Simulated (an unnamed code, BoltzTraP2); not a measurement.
# MgI2 (invented, fluorite type): band edges, effective masses and transport, part 2 of 3

Wanted: the gap, valleys, effective masses and constant-relaxation-time transport of MgI2 (invented, fluorite type).

unnamed code; DFT PBE, scalar-relativistic, plane waves, PAW.

So far, gap on the ground-state mesh (eV): step 2 (a first look on a coarse mesh) 0.360; step 3 (relaxing cell and atoms, k-mesh 6×6×6) 0.602.

### Step 4. Relaxing the structure, k-mesh 6×6×6

Band edges move by tens of meV for each per cent of volume, so cell and ions are relaxed before anything is read from the bands.

input.yaml

```yaml
crystal:
  lattice:
    - [0.0, 3.7603908183, 3.7603908183]
    - [3.7603908183, 0.0, 3.7603908183]
    - [3.7603908183, 3.7603908183, 0.0]
  atoms:
    - { symbol: Mg, position: [0.0, 0.0, 0.0] }
    - { symbol: I, position: [0.25, 0.25, 0.25] }
    - { symbol: I, position: [0.75, 0.75, 0.75] }
kpoints:
  mp_grid: { grid: [6, 6, 6] }
hamiltonian:
  xc: pbe
scf:
  occupations: { method: gaussian, width: 0.02 }
output:
  forces: true
  stress: true
  eigenvalues: true
  write_density: true
  write_potential: true
  elf: true
  volumetric_format: npy
relax:
  adjacent_minimum: "off"
  f_tol: 0.005
  max_steps: 80
  cell: { stress_tol: 0.05 }
```

Run with:

```console
$ dft run input.yaml --threads 2 --pin off --max-ram 5120MiB --backend cpu --events-out ev --progress --plain --runs-dir out
```

Numbers of over 12 decimals in the logs are rounded to 6 here.

The log of the run:

```text
[...]
Crystal: 3 atoms, lattice volume = 106.348 Å³
Basis set: ecut = 420 eV, 2085 PW (Γ), exchange–correlation on 72×72×72 points (8 copies of the dense FFT grid, shifted against one another)
Bands: 27, of which v1, the nominal top of the filled ones, is band 22 counted from 1 (21 counted from 0)
Symmetry: 48 space group operations
[...]
k-points: 16 of 216
[...]
SCF iter   1: F=—  HF=-16951.494907 eV  |F-HF|=—  |Δ(HF+E_count)|=         —  Δρ=1.00e-3  dr2=1.01e-3  ethr=1.77e-3  ⟨swp⟩=8.6  Hψ=2166  notcnv=0
[...]
SCF iter   6: F=-16951.494433 eV  HF=-16951.494433 eV  |F-HF|=2.25e-8  |Δ(HF+E_count)|=   8.77e-8  Δρ=3.23e-6  dr2=2.09e-8  ethr=2.27e-10  ⟨swp⟩=13.8  Hψ=3142  notcnv=0
SCF 1 converged in 6 iterations: F = -16951.494433 eV  dr2 = 2.09e-8
[...]
relax step   1: F+E_penalty+E_count = -16951.49443318 eV  Δ(F+E_penalty+E_count) = +0.000e0 eV  max|allowed force component| = 2.698e-18 eV/Å  Δτ_max = 0.0000 Å  P = +0.098 GPa  Ω = 106.348 Å³  (6 SCF iters, dr2 threshold 1.00e-7 eV, accepted)
Crystal: 3 atoms, lattice volume = 106.653 Å³
[...]
SCF iter   4: F=-16951.494516 eV  HF=-16951.494516 eV  |F-HF|=4.45e-9  |Δ(HF+E_count)|=   5.07e-8  Δρ=3.54e-6  dr2=1.26e-8  ethr=5.40e-11  ⟨swp⟩=10.6  Hψ=2804  notcnv=0
SCF 2 converged in 4 iterations: F = -16951.494516 eV  dr2 = 1.26e-8
relax step   2: F+E_penalty+E_count = -16951.49451569 eV  Δ(F+E_penalty+E_count) = -8.251e-5 eV  max|allowed force component| = 1.311e-17 eV/Å  Δτ_max = 0.0000 Å  P = +0.015 GPa  Ω = 106.653 Å³  energy of the carried Pulay correction = -2.427e-5 eV  (4 SCF iters, dr2 threshold 2.38e-8 eV, accepted)
[...]
SCF iter   6: F=-16951.494533 eV  HF=-16951.494533 eV  |F-HF|=1.38e-10  |Δ(HF+E_count)|=   3.80e-9  Δρ=8.82e-8  dr2=1.24e-11  ethr=1.00e-12  ⟨swp⟩=7.9  Hψ=2136  notcnv=0
SCF 3 converged in 6 iterations: F = -16951.494533 eV  dr2 = 1.24e-11
relax step   3: F+E_penalty+E_count = -16951.49453265 eV  Δ(F+E_penalty+E_count) = -1.696e-5 eV  max|allowed force component| = 1.542e-17 eV/Å  Δτ_max = 0.0000 Å  P = +0.015 GPa  Ω = 106.653 Å³  stress off target by 1.47e-2 GPa  SCF on the basis re-selected at this cell (its energy is not comparable with the rows above)  (6 SCF iters)
[...]
SCF converged after 6 iterations
Free energy (F): -16951.494533 eV
[...]
Internal energy: -16951.494533 eV  (E = F + TS)
E sigma→0 (E₀):  -16951.494533 eV
Fermi energy:    5.994353 eV
[...]
--- Stress (GPa, compression-positive) ---
        0.014709      -0.000000      -0.000000
       -0.000000       0.014709      -0.000000
       -0.000000      -0.000000       0.014709
  P = ⅓ Tr σ = 0.0147 GPa (0.147 kbar)
--- Band table (eV; the first three rows and the last of 16) ---
  k-point 0: bands = [... 18 lower, 2.7725, 4.6029, 4.6029, 4.6029, 6.2922, 8.8378, 8.8378, 8.8378, ... 1 higher]
  k-point 1: bands = [... 18 lower, 2.8212, 3.9416, 4.3624, 4.3624, 7.1507, 9.1037, 9.1359, 9.1359, ... 1 higher]
  k-point 2: bands = [... 18 lower, 2.9890, 3.3446, 3.8556, 3.8556, 8.0073, 9.9777, 9.9777, 10.4445, ... 1 higher]
  k-point 15: bands = [... 18 lower, 2.6043, 4.1096, 5.3046, 5.5756, 7.3503, 10.3244, 10.6025, 11.5609, ... 1 higher]
--- Relaxed structure (2 steps of the walk, 2 accepted, 1 SCFs on fresh bases) ---
[...]
cell:  # Å, volume = 106.6532 Å³
    - [0, 3.763985, 3.763985]
    - [3.763985, 0, 3.763985]
    - [3.763985, 3.763985, 0]
  atoms:
    - { symbol: Mg, position: [0, 0, 0] }
    - { symbol: I, position: [0.25, 0.25, 0.25] }
    - { symbol: I, position: [0.750000, 0.750000, 0.750000] }
```

It took 5.3 s on 2 threads of Arm Neoverse V2, shared host; peak memory 0.36 GiB.

Little changed from the start: no atom moved by 0.005 Å and no cell edge by 0.1 %.

Numbers from this step:

```yaml
free_energy: -16951.4945 eV
pressure: 0.01471 GPa
energy_per_atom: -5650.4982 eV
volume_per_atom: 35.55 Å³
gap_on_the_ground_state_mesh: 0.5963 eV
direct_gap_on_the_ground_state_mesh: 1.091 eV
```

Valence density in the ac plane of a cell with a along [110], b along [-110] and c along [001] of the cube at fractional y = 0.000, with atoms of Mg and I within 0.2 Å of it. It is the smooth field of the valence electrons, not physical close to the nuclei.

Values in e/Å³, 11 rows by 16 columns, each cell a mean:
```
 6  0  0  0  0  0  0  4  6  0  0  0  0  0  0  4
 0  0  0  1  2  0  0  0  0  0  0  1  2  0  0  0
 0  0  1  8 12  1  0  0  0  0  1  8 12  1  0  0
 0  0  0  3  4  1  0  0  0  0  0  3  4  1  0  0
 0  0  0  0  0  0  0  0  0  0  0  0  0  0  0  0
 0  0  0  0  0  0  0  0  0  0  0  0  0  0  0  0
 0  0  0  0  1  0  0  0  0  0  0  0  1  0  0  0
 0  0  0  5  7  1  0  0  0  0  0  5  7  1  0  0
 0  0  1  7 10  1  0  0  0  0  1  7 10  1  0  0
 0  0  0  1  1  0  0  0  0  0  0  1  1  0  0  0
11  0  0  0  0  0  0  6 11  0  0  0  0  0  0  6
```
Columns run along a (10.6 Å), rows up along c (7.5 Å), edges of the conventional cell, whose origin can differ from the input's. Atoms in or near the plane, at fractional coordinates: Mg at (0.00, 0.00), Mg at (0.50, 0.00), I at (0.25, 0.25), I at (0.75, 0.25), I at (0.25, 0.75), I at (0.75, 0.75).

ELF in the ac plane of a cell with a along [110], b along [-110] and c along [001] of the cube at fractional y = 0.000, with atoms of Mg and I within 0.2 Å of it. It is the smooth field of the valence electrons, not physical close to the nuclei.

Ten even steps from '0' (0.00) to '9' (0.79), each cell a mean:
```
441133333332034441133333332034
320478888886213320478888886213
002799888998410002799888998410
014898655799620014898655799620
014897433689620014897433689620
003787443688510003787443688510
002688655788410002688655788410
001588878886300001588878886300
000257888763100000257888763100
000012333210000000012333210000
000001111100000000001111100000
000134566532000000134566532000
001378888875200001378888875200
002688767887300002688767887300
002787534688510002787534688510
003897443689510003897443689510
014898534799620014898534799620
013899767899620013899767899620
101699888997301101699888997301
431256666654124431256666654124
341122111121034341122111121034
```
Columns run along a (10.6 Å), rows up along c (7.5 Å), edges of the conventional cell, whose origin can differ from the input's. Atoms in or near the plane, at fractional coordinates: Mg at (0.00, 0.00), Mg at (0.50, 0.00), I at (0.25, 0.25), I at (0.75, 0.25), I at (0.25, 0.75), I at (0.75, 0.75).

Electrostatic potential energy in the ac plane of a cell with a along [110], b along [-110] and c along [001] of the cube at fractional y = 0.000, with atoms of Mg and I within 0.2 Å of it. With pseudopotentials it is smooth inside the atoms' cores, unlike the true potential.

Ten even steps from '0' (-29 eV) to '9' (11 eV), each cell a mean:
```
005899999998720005899999998720
247899888898752247899888898752
678887544689877678887544689877
889985465468988889985465468988
999974799558999999974799558999
999974799558999999974799558999
999984475469999999984475469999
999997544689999999997544689999
999999878899999999999878899999
999999999999999999999999999999
999999999999999999999999999999
999999999999999999999999999999
999998766899999999998766899999
999986444579999999986444579999
999974698458999999974698458999
999974899558999999974899558999
999974698458999999974698458999
788986444479988788986444479988
567898766789875567898766789875
026899999998740026899999998740
004799999998610004799999998610
```
Columns run along a (10.6 Å; values clipped at the 3rd and 97th percentile), rows up along c (7.5 Å), edges of the conventional cell, whose origin can differ from the input's. Atoms in or near the plane, at fractional coordinates: Mg at (0.00, 0.00), Mg at (0.50, 0.00), I at (0.25, 0.25), I at (0.75, 0.25), I at (0.25, 0.75), I at (0.75, 0.75).

### Step 5. Relaxation, k-mesh 8×8×8

input.yaml, the sections that differ from step 4:

```yaml
crystal:
  lattice:
    - [0.0, 3.7639851977, 3.7639851977]
    - [3.7639851977, 0.0, 3.7639851977]
    - [3.7639851977, 3.7639851977, 0.0]
  atoms:
    - { symbol: Mg, position: [0.0, 0.0, 0.0] }
    - { symbol: I, position: [0.25, 0.25, 0.25] }
    - { symbol: I, position: [0.75, 0.75, 0.75] }
kpoints:
  mp_grid: { grid: [8, 8, 8] }
# hamiltonian, scf, output, relax: as in step 4
```

The log of the run:

```text
[...]
Crystal: 3 atoms, lattice volume = 106.653 Å³
Basis set: ecut = 420 eV, 2085 PW (Γ), exchange–correlation on 72×72×72 points (8 copies of the dense FFT grid, shifted against one another)
Bands: 27, of which v1, the nominal top of the filled ones, is band 22 counted from 1 (21 counted from 0)
Symmetry: 48 space group operations
[...]
k-points: 29 of 512
[...]
--- Relaxed structure (1 steps of the walk, 1 accepted, 1 SCFs on fresh bases) ---
[...]
cell:  # Å, volume = 106.6532 Å³
    - [0.0, 3.7639851977, 3.7639851977]
    - [3.7639851977, 0.0, 3.7639851977]
    - [3.7639851977, 3.7639851977, 0.0]
  atoms:
    - { symbol: Mg, position: [0.0, 0.0, 0.0] }
    - { symbol: I, position: [0.25, 0.25, 0.25] }
    - { symbol: I, position: [0.75, 0.75, 0.75] }
[key lines of the parts left out:]
SCF converged after 4 iterations
Free energy (F): -16951.494795 eV
Fermi energy:    5.994308 eV
P = ⅓ Tr σ = 0.0150 GPa (0.150 kbar)
```

Wall time 6.1 s (2 threads); peak memory 0.39 GiB; 12 s of CPU time.

Little changed from the start: no atom moved by 0.005 Å and no cell edge by 0.1 %.

Numbers from this step:

```yaml
free_energy: -16951.4948 eV
pressure: 0.01505 GPa
energy_per_atom: -5650.4983 eV
gap_on_the_ground_state_mesh: 0.5967 eV
direct_gap_on_the_ground_state_mesh: 1.092 eV
```

Between step 4 and this run (k-mesh 8×8×8) the value for the gap on the ground-state mesh moves from 0.596 eV to 0.597 eV.

### Step 6. Tighter thresholds

The runs that follow take small differences, which need a base closer to rest than an ordinary relaxation gives.

input.yaml, the sections that differ from step 5:

```yaml
scf:
  occupations: { method: fixed }
output:
  forces: true
  stress: true
  eigenvalues: true
relax:
  adjacent_minimum: "off"
  f_tol: 0.001
  max_steps: 60
  cell: { stress_tol: 0.01 }
# crystal, kpoints, hamiltonian: as in step 5
```

The log of the run:

```text
[...]
Crystal: 3 atoms, lattice volume = 106.653 Å³
Basis set: ecut = 420 eV, 2085 PW (Γ), exchange–correlation on 72×72×72 points (8 copies of the dense FFT grid, shifted against one another)
Bands: 27, of which v1, the nominal top of the filled ones, is band 22 counted from 1 (21 counted from 0)
Symmetry: 48 space group operations
[...]
k-points: 29 of 512
[...]
k-point 28: bands = [... 18 lower, 3.2881, 3.2881, 5.3642, 5.4981, 7.6059, 9.8822, 11.1036, 11.1036, ... 1 higher]
--- Relaxed structure (2 steps of the walk, 2 accepted, 1 SCFs on fresh bases) ---
[...]
cell:  # Å, volume = 106.7004 Å³
    - [0, 3.764541, 3.764541]
    - [3.764541, 0, 3.764541]
    - [3.764541, 3.764541, 0]
  atoms:
    - { symbol: Mg, position: [0, 0, 0] }
    - { symbol: I, position: [0.25, 0.25, 0.25] }
    - { symbol: I, position: [0.750000, 0.750000, 0.750000] }
[key lines of the parts left out:]
SCF converged after 5 iterations
Free energy (F): -16951.494796 eV
Fermi energy:    5.689820 eV
P = ⅓ Tr σ = 0.0024 GPa (0.024 kbar)
```

Elapsed: 8.3 s, on 2 threads; peak memory 0.38 GiB; 16 s of CPU time.

Little changed from the start: no atom moved by 0.005 Å and no cell edge by 0.1 %.

This step gave:

* pressure: 0.002370 GPa
* volume per atom: 35.57 Å³
* gap on the ground-state mesh: 0.5959 eV
* direct gap on the ground-state mesh: 1.093 eV

### Step 7. Band mesh and path

A mesh of 14×14×14 points at fixed density shows where the extrema lie and feeds the interpolation.

input.yaml

```yaml
crystal:
  lattice:
    - [0.0, 3.7645411091, 3.7645411091]
    - [3.7645411091, 0.0, 3.7645411091]
    - [3.7645411091, 3.7645411091, 0.0]
  atoms:
    - { symbol: Mg, position: [0.0, 0.0, 0.0] }
    - { symbol: I, position: [0.25, 0.25, 0.25] }
    - { symbol: I, position: [0.75, 0.75, 0.75] }
kpoints:
  mp_grid: { grid: [8, 8, 8] }
  band_path:
    path:
      - [[0.0, 0.0, 0.0], [0.5, 0.0, 0.5], [0.625, 0.25, 0.625]]
      - [[0.375, 0.375, 0.75], [0.0, 0.0, 0.0], [0.5, 0.5, 0.5], [0.5, 0.25, 0.75], [0.5, 0.0, 0.5]]
    npoints: 8
hamiltonian:
  xc: pbe
scf:
  occupations: { method: gaussian, width: 0.01 }
  n_extra_bands: 9
output:
  eigenvalues: true
  boltztrap: { nscf_kmesh: [14, 14, 14] }
checkpoint:
  read: start.run
  write: ck
  compress: false
  write_wavefunctions: false
  write_every: 100000
```

The log of the run:

```text
Warning: checkpoint.read: basis.xc_grid differs: saved 2, current 1 (points along each axis for each point of the dense box; where the key is left out runs that use forces, runs that use the stress, dielectric runs by a finite field, finite-displacement phonons, runs of phonons.displacement_patterns under a GGA or a meta-GGA, phonons by method: dfpt, dielectric runs by the response, runs on support functions, runs on [...]
[...]
Crystal: 3 atoms, lattice volume = 106.700 Å³
Basis set: ecut = 420 eV, 2085 PW (Γ)
Bands: 31, of which v1, the nominal top of the filled ones, is band 22 counted from 1 (21 counted from 0)
Symmetry: 48 space group operations
[...]
k-points: 29 of 512
[...]
SCF iter   3: F=-16951.494808 eV  HF=-16951.494808 eV  |F-HF|=9.09e-11  |Δ(HF+E_count)|=  1.96e-10  Δρ=4.89e-7  dr2=2.78e-10  ethr=1.57e-12  ⟨swp⟩=1.0  Hψ=1914  notcnv=0
SCF 1 converged in 3 iterations: F = -16951.494808 eV  dr2 = 2.78e-10
[...]
NSCF: frozen V_eff on 50 k-points
[...]
SCF converged after 3 iterations
Free energy (F): -16951.494808 eV
[...]
Internal energy: -16951.494808 eV  (E = F + TS)
E sigma→0 (E₀):  -16951.494808 eV
Fermi energy:    5.987822 eV
[...]
--- Band table (eV; the first three rows and the last of 29) ---
  k-point 0: bands = [... 18 lower, 2.7687, 4.5978, 4.5978, 4.5978, 6.2856, 8.8333, 8.8333, 8.8333, ... 5 higher]
  k-point 1: bands = [... 18 lower, 2.7955, 4.1509, 4.4567, 4.4567, 6.8564, 8.9585, 9.0013, 9.0013, ... 5 higher]
  k-point 2: bands = [... 18 lower, 2.8841, 3.5736, 4.1152, 4.1152, 7.6413, 9.4949, 9.4949, 9.6276, ... 5 higher]
  k-point 28: bands = [... 18 lower, 3.2881, 3.2881, 5.3642, 5.4981, 7.6059, 9.8822, 11.1035, 11.1035, ... 5 higher]
```

Run time: 11 s. Hardware: 2 threads; peak memory 0.4 GiB; 21 s of CPU time.

Numbers from this step:

| Property | Result |
| --- | --- |
| gap on the ground-state mesh | 0.5958 eV |

The electronic bands at the labelled points (eV, zero at the Fermi level of the run; v1 is the highest filled band, c1 the lowest empty one):

| point | v4 | v3 | v2 | v1 | c1 | c2 | c3 | c4 |
| --- | --- | --- | --- | --- | --- | --- | --- | --- |
| Γ | -3.22 | -1.39 | -1.39 | -1.39 | 0.30 | 2.85 | 2.85 | 2.85 |
| halfway | -3.66 | -1.99 | -1.10 | -1.10 | 1.06 | 2.87 | 4.29 | 4.29 |
| X | -4.00 | -0.79 | -0.79 | -0.30 | 0.80 | 3.79 | 6.13 | 6.13 |
| halfway | -3.93 | -1.01 | -0.93 | -0.34 | 0.98 | 4.12 | 5.30 | 5.84 |
| U | -3.73 | -1.50 | -1.30 | -0.45 | 1.45 | 4.66 | 4.89 | 5.22 |
| jump to K | -3.73 | -1.50 | -1.30 | -0.45 | 1.45 | 4.66 | 4.89 | 5.22 |
| halfway | -2.87 | -2.65 | -2.48 | -1.04 | 1.66 | 3.46 | 3.75 | 4.46 |
| Γ | -3.22 | -1.39 | -1.39 | -1.39 | 0.30 | 2.85 | 2.85 | 2.85 |
| halfway | -3.10 | -2.41 | -1.87 | -1.87 | 1.65 | 3.51 | 3.51 | 3.64 |
| L | -2.77 | -2.77 | -2.52 | -2.52 | 2.36 | 4.79 | 4.79 | 5.67 |
| halfway | -2.78 | -2.74 | -1.38 | -1.21 | 1.95 | 4.36 | 4.96 | 5.55 |
| W | -2.70 | -2.70 | -0.62 | -0.49 | 1.62 | 3.89 | 5.12 | 5.12 |
| halfway | -3.65 | -1.48 | -0.73 | -0.37 | 1.15 | 4.33 | 4.76 | 5.77 |
| X | -4.00 | -0.79 | -0.79 | -0.30 | 0.80 | 3.79 | 6.13 | 6.13 |

The path shows an indirect gap of 0.60 eV (valence top at X, conduction bottom at Γ). The least direct gap is 1.09 eV.

### Step 8. Curvature at the band edges

The curvature is taken from levels at small steps around each extremum, in 13 directions and at two step lengths.

input.yaml, the sections that differ from step 7:

```yaml
kpoints:
  mp_grid: { grid: [8, 8, 8] }
output:
  eigenvalues: true
  eigenstates:
    kpoints:
      - [0.0, 0.0, 0.0]
      - [0.0, 0.004793163, 0.004793163]
      - [0.004793163, 0.0, 0.004793163]
      - [0.004793163, 0.004793163, 0.0]
      - [0.003389278, 0.003389278, 0.006778556]
      - [-0.003389278, 0.003389278, 0.0]
      - [0.003389278, 0.006778556, 0.003389278]
      - [-0.003389278, 0.0, 0.003389278]
      [... 151 more points cut here ...]
# crystal, hamiltonian, scf, checkpoint: as in step 7
```

The log of the run:

```text
[...]
Crystal: 3 atoms, lattice volume = 106.700 Å³
Basis set: ecut = 420 eV, 2085 PW (Γ)
Bands: 31, of which v1, the nominal top of the filled ones, is band 22 counted from 1 (21 counted from 0)
Symmetry: 48 space group operations
[...]
k-points: 29 of 512
[...]
SCF iter   3: F=-16951.494808 eV  HF=-16951.494808 eV  |F-HF|=9.09e-11  |Δ(HF+E_count)|=  1.96e-10  Δρ=4.89e-7  dr2=2.78e-10  ethr=1.57e-12  ⟨swp⟩=1.0  Hψ=1914  notcnv=0
SCF 1 converged in 3 iterations: F = -16951.494808 eV  dr2 = 2.78e-10
[...]
SCF converged after 3 iterations
Free energy (F): -16951.494808 eV
[...]
Internal energy: -16951.494808 eV  (E = F + TS)
E sigma→0 (E₀):  -16951.494808 eV
Fermi energy:    5.987822 eV
[...]
--- Band table (eV; the first three rows and the last of 29) ---
  k-point 0: bands = [... 18 lower, 2.7687, 4.5978, 4.5978, 4.5978, 6.2856, 8.8333, 8.8333, 8.8333, ... 5 higher]
  k-point 1: bands = [... 18 lower, 2.7955, 4.1509, 4.4567, 4.4567, 6.8564, 8.9585, 9.0013, 9.0013, ... 5 higher]
  k-point 2: bands = [... 18 lower, 2.8841, 3.5736, 4.1152, 4.1152, 7.6413, 9.4949, 9.4949, 9.6276, ... 5 higher]
  k-point 28: bands = [... 18 lower, 3.2881, 3.2881, 5.3642, 5.4981, 7.6059, 9.8822, 11.1035, 11.1035, ... 5 higher]
```

Elapsed: 12 s, on 2 threads; peak memory 0.47 GiB; 24 s of CPU time.

Numbers from this step:

```
gap                             : 0.5958 eV
least direct gap at the extrema : 1.093 eV
```

Principal masses from central differences at 0.008 and 0.03 1/Å; none where several bands meet, where no mass tensor could be fitted or where the gap at the point is too small for a parabola. Band extrema:

| band | point | k1 | k2 | k3 | valleys in the zone | degeneracy | E - E_VBM (eV) | direct gap there (eV) | m1 (m_e) | m2 (m_e) | m3 (m_e) | DOS mass of one valley (m_e) | conductivity mass (m_e) | non-parabolicity (1/eV) |
| --- | --- | --- | --- | --- | --- | --- | --- | --- | --- | --- | --- | --- | --- | --- |
| conduction | Γ | 0 | 0 | 0 | 1 | 1 | 0.5958 | 1.688 | 0.159 | 0.159 | 0.159 | 0.159 | 0.159 | - |
| conduction | X | 0 | -0.5 | -0.5 | 3 | 1 | 1.093 | 1.093 | 0.424 | 0.424 | 1.71 | 0.675 | 0.566 | - |
| valence | X | 0 | -0.5 | -0.5 | 3 | 1 | 0 | 1.093 | 0.246 | 2.1 | 2.1 | 1.03 | 0.597 | - |

Cartesian directions of the cell. Directional masses, by row:

| band | point | branch from the edge | offset from the edge (eV) | m along 100 (m_e) | m along 010 (m_e) | m along 001 (m_e) | m along 110 (m_e) | m along 101 (m_e) | m along 011 (m_e) | m along 111 (m_e) |
| --- | --- | --- | --- | --- | --- | --- | --- | --- | --- | --- |
| conduction | Γ | 1 | 0 | 0.159 | 0.159 | 0.159 | 0.159 | 0.159 | 0.159 | 0.158 |
| conduction | X | 1 | 0 | 1.71 | 0.424 | 0.424 | 0.68 | 0.68 | 0.424 | 0.566 |
| valence | X | 1 | 0 | 0.246 | 2.1 | 2.1 | 0.44 | 0.44 | 2.1 | 0.597 |

The band alignment (eV, zero at the valence-band maximum):

|  | energy (eV) |
| --- | --- |
| conduction Γ | 0.60 |
| conduction X | 1.09 |
| valence X | 0.00 |

The refined gap is 0.596 eV, within a few meV of the value on the ground-state mesh. Spin–orbit coupling is left out, and with these heavy atoms it can move the edges and change the masses.

(Continued in part 3 of 3.)

[Launcher and loader lines and one remark on files are left out of these logs.]

[Logs are printed without paths, hosts, clocks, repeated set-up lines and the standing remarks that a program may print on its own settings, such as how far it seeks lower states.]

[Hosts, paths, dates, database ids (printed as entryN), source tags and the programs' standing remarks are cut or masked in the printed files.]
